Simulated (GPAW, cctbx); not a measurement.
# What do these deviations say about the bonding?

Ga2Pt, Fm-3m (no. 225), a = 6.0124 Å, b = 6.0124 Å, c = 6.0124 Å, α = 90.00°, β = 90.00°, γ = 90.00°.

```csv
atom,mult.,x,y,z
Pt1,4,0,0,0
Ga1,8,1/4,3/4,3/4
```

The structure was built from the fluorite structure type, with a starting volume within about 10 % of a database entry's, and then relaxed; it need not be the stable form.

Absolute values of the static structure factors of the conventional cell from DFT (PBE, GPAW) against free spherical atoms, in electrons:

| hkl | d (Å) | free atoms | crystal |
| --- | --- | --- | --- |
| 111 | 3.471 | 283.03 | 283.16 |
| 020 | 3.006 | 66.55 | 66.47 |
| 022 | 2.126 | 442.72 | 441.42 |
| 131 | 1.813 | 241.25 | 240.48 |
| 222 | 1.736 | 63.30 | 63.05 |
| 040 | 1.503 | 387.43 | 387.46 |
| 133 | 1.379 | 216.98 | 217.09 |
| 042 | 1.344 | 62.07 | 61.85 |
| 242 | 1.227 | 349.51 | 349.90 |
| 333 | 1.157 | 199.90 | 199.92 |

**Question.** Which way does charge move, and which reflections show it best?

Project each element's phase sum on the total phase. At low angle |F| should rise if density moves to atoms that scatter in phase and fall if it moves to atoms that scatter against it.

| hkl | Pt in phase | Ga in phase | change (e) | (%) |
| --- | --- | --- | --- | --- |
| 111 | +4.0 | 0.0 | +0.13 | 0.0 |
| 020 | +4.0 | -8.0 | -0.08 | -0.1 |
| 022 | +4.0 | +8.0 | -1.30 | -0.3 |
| 131 | +4.0 | 0.0 | -0.77 | -0.3 |
| 222 | +4.0 | -8.0 | -0.25 | -0.4 |
| 040 | +4.0 | +8.0 | +0.03 | 0.0 |
| 133 | +4.0 | 0.0 | +0.11 | +0.1 |
| 042 | +4.0 | -8.0 | -0.22 | -0.4 |

Low-angle reflections that set elements apart and change by more than 0.05 e: 111, 020, 131 and 222. The real-space density gives Voronoi charges Pt -0.08, Ga +0.04 e. The signs that these charges predict hold for 111 and fail for 020, 131 and 222, so the simple rule can't give the direction here. The reflections see the density near the nuclei and the atoms' change of size and shape; Voronoi cells count what crosses the midplanes.

Measured cost of the runs behind these results (Ga2Pt), all on 1 thread of Intel Xeon at 2.80GHz (Skylake/Cascade Lake), shared host:

| program | run | level | atoms | k-mesh | cutoff | wall time |
| --- | --- | --- | --- | --- | --- | --- |
| GPAW | relaxation | PBE | 3 | 6×6×6 | 570 eV | 93 s |
| GPAW | SCF and density | PBE | 3 | 7×7×7 | 450 eV | 25 s |
| cctbx | structure factors | – | – | – | – | 0.83 s |

Each time is that of one step. Some steps read the files of earlier runs, which need not all be listed here.

[Outputs are excerpts: Python notices, other lines and further rows are left out; steps that failed or that the build refused (PBEsol, TPSS) are not shown.]

[Logs are printed without paths, hosts, clocks, repeated set-up lines and the standing remarks that a program may print on its own settings, such as how far it seeks lower states.]
